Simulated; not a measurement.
# Calculated records

```
! title: 1T-PtSeTe bilayer (AA) in a perpendicular field
! method: plane-wave DFT, PBE-D3(BJ), built-in PAW (and 4 further levels or steps)
! program: unnamed code
! settings of one run: cutoff 420 eV, 12×12×1 k-mesh, smearing width 0.05 eV, 2 layers, stack 1T-PtSeTe bilayer (AA), PAW set soft 2
! cost: 13 runs, 9.7 min in all on 4 threads of Intel Xeon Platinum 8375C at 2.90GHz (Ice Lake), shared host (the runs of this entry)
! notes: The program’s warnings: xc potential rough in thin density. There is no gap over 0.03 eV, with or without the field. The main runs have no spin polarisation; a magnetic state could lie lower and would change these results. The field series itself is without spin-orbit coupling.
! gap without field: none
! work function, upper face: 5.07 eV
! step between the vacuum levels: 0.967 eV
! equivalent conductor thickness, atoms held: 10.1 Å
! equivalent conductor thickness, atoms relaxed: 10.1 Å
! largest split over 2k that stays linear in k at 0.3 V/Å: 1.90 eV Å
CELL_PARAMETERS angstrom
3.87802 0.00000 0.00000
-1.93901 3.35847 0.00000
0.00000 0.00000 25.71216
ATOMIC_POSITIONS crystal
Te 0.66667 0.33333 0.35003
Pt 0.00000 0.00000 0.40634
Se 0.33333 0.66667 0.45524
Te 0.66667 0.33333 0.54581
Pt 0.00000 0.00000 0.59960
Se 0.33333 0.66667 0.64997
```

[Logs are printed without paths, hosts, clocks, repeated set-up lines and the standing remarks that a program may print on its own settings, such as how far it seeks lower states.]

[Hosts, paths, dates, database ids (printed as entryN), source tags and the programs' standing remarks are cut or masked in the printed files.]

[Maps of the electrostatic potential energy from the program leave out the sawtooth potential of an applied field or a dipole correction, so their vacuum need not be flat; planar profiles and work functions include it.]
